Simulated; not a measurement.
```json
{"subject": "I(V) of Ir(111) + 3 layers Rh(111) / 5.0 Å vacuum / Ir(111)", "lattice_ang": [[2.7149, 0.0, 0.0], [-1.3574, 2.3511, 0.0], [0.0, 0.0, 69.8279]], "atoms": [["Ir", 0.0, 0.0, 0.1002], ["Ir", 0.3333, 0.6667, 0.132], ["Ir", 0.6667, 0.3333, 0.1637], ["Ir", 0.0, 0.0, 0.1955], ["Ir", 0.3333, 0.6667, 0.2272], ["Ir", 0.6667, 0.3333, 0.259], ["Ir", 0.0, 0.0, 0.2907], ["Ir", 0.3333, 0.6667, 0.3225], ["Ir", 0.6667, 0.3333, 0.3542], ["Ir", 0.0, 0.0, 0.386], ["Ir", 0.3333, 0.6667, 0.4177], ["Rh", 0.6667, 0.3333, 0.449], ["Rh", 0.0, 0.0, 0.4798], ["Rh", 0.3333, 0.6667, 0.5107], ["Ir", 0.0, 0.0, 0.5823], ["Ir", 0.3333, 0.6667, 0.614], ["Ir", 0.6667, 0.3333, 0.6458], ["Ir", 0.0, 0.0, 0.6775], ["Ir", 0.3333, 0.6667, 0.7093], ["Ir", 0.6667, 0.3333, 0.741], ["Ir", 0.0, 0.0, 0.7728], ["Ir", 0.3333, 0.6667, 0.8045], ["Ir", 0.6667, 0.3333, 0.8363], ["Ir", 0.0, 0.0, 0.868], ["Ir", 0.3333, 0.6667, 0.8998]], "method": "plane-wave DFT, PBE, PAW files; density and current solved under bias between two reservoirs (Landauer), atoms on ideal sites; PAW set soft_1 (and 1 further level or step)", "program": "unnamed code", "settings_of_one_run": "cutoff 420 eV, 8×8×1 k-mesh, Fermi-Dirac occupations, smearing width 0.1 eV, lead face Ir(111), overlayer Rh(111), overlayer layers 3, gap 5 A, plane to plane, PAW set soft 1", "cost": "1 run, 12 min in all on 4 threads of Arm Neoverse V2, shared host (the runs of this entry)", "notes": "The program’s warnings: xc potential rough in thin density. On every other k-point the current differs by up to 8.9 % (at 0.5 V), a sign, though no proof, that the mesh serves. Spin-orbit coupling is left out, which matters for Ir.", "results": {"conductance_at_0_v": "7.9e13 S/m²", "current_density_at_minus_1_v": "-6.73e13 A/m²", "current_density_at_minus_0p5_v": "-3.75e13 A/m²", "current_density_at_0p5_v": "3.80e13 A/m²", "current_density_at_1_v": "7.29e13 A/m²", "voltage_drop_at_1_v": "0.980 V"}}
```

[Logs are printed without paths, hosts, clocks, repeated set-up lines and the standing remarks that a program may print on its own settings, such as how far it seeks lower states.]

[Hosts, paths, dates, database ids (printed as entryN), source tags and the programs' standing remarks are cut or masked in the printed files.]
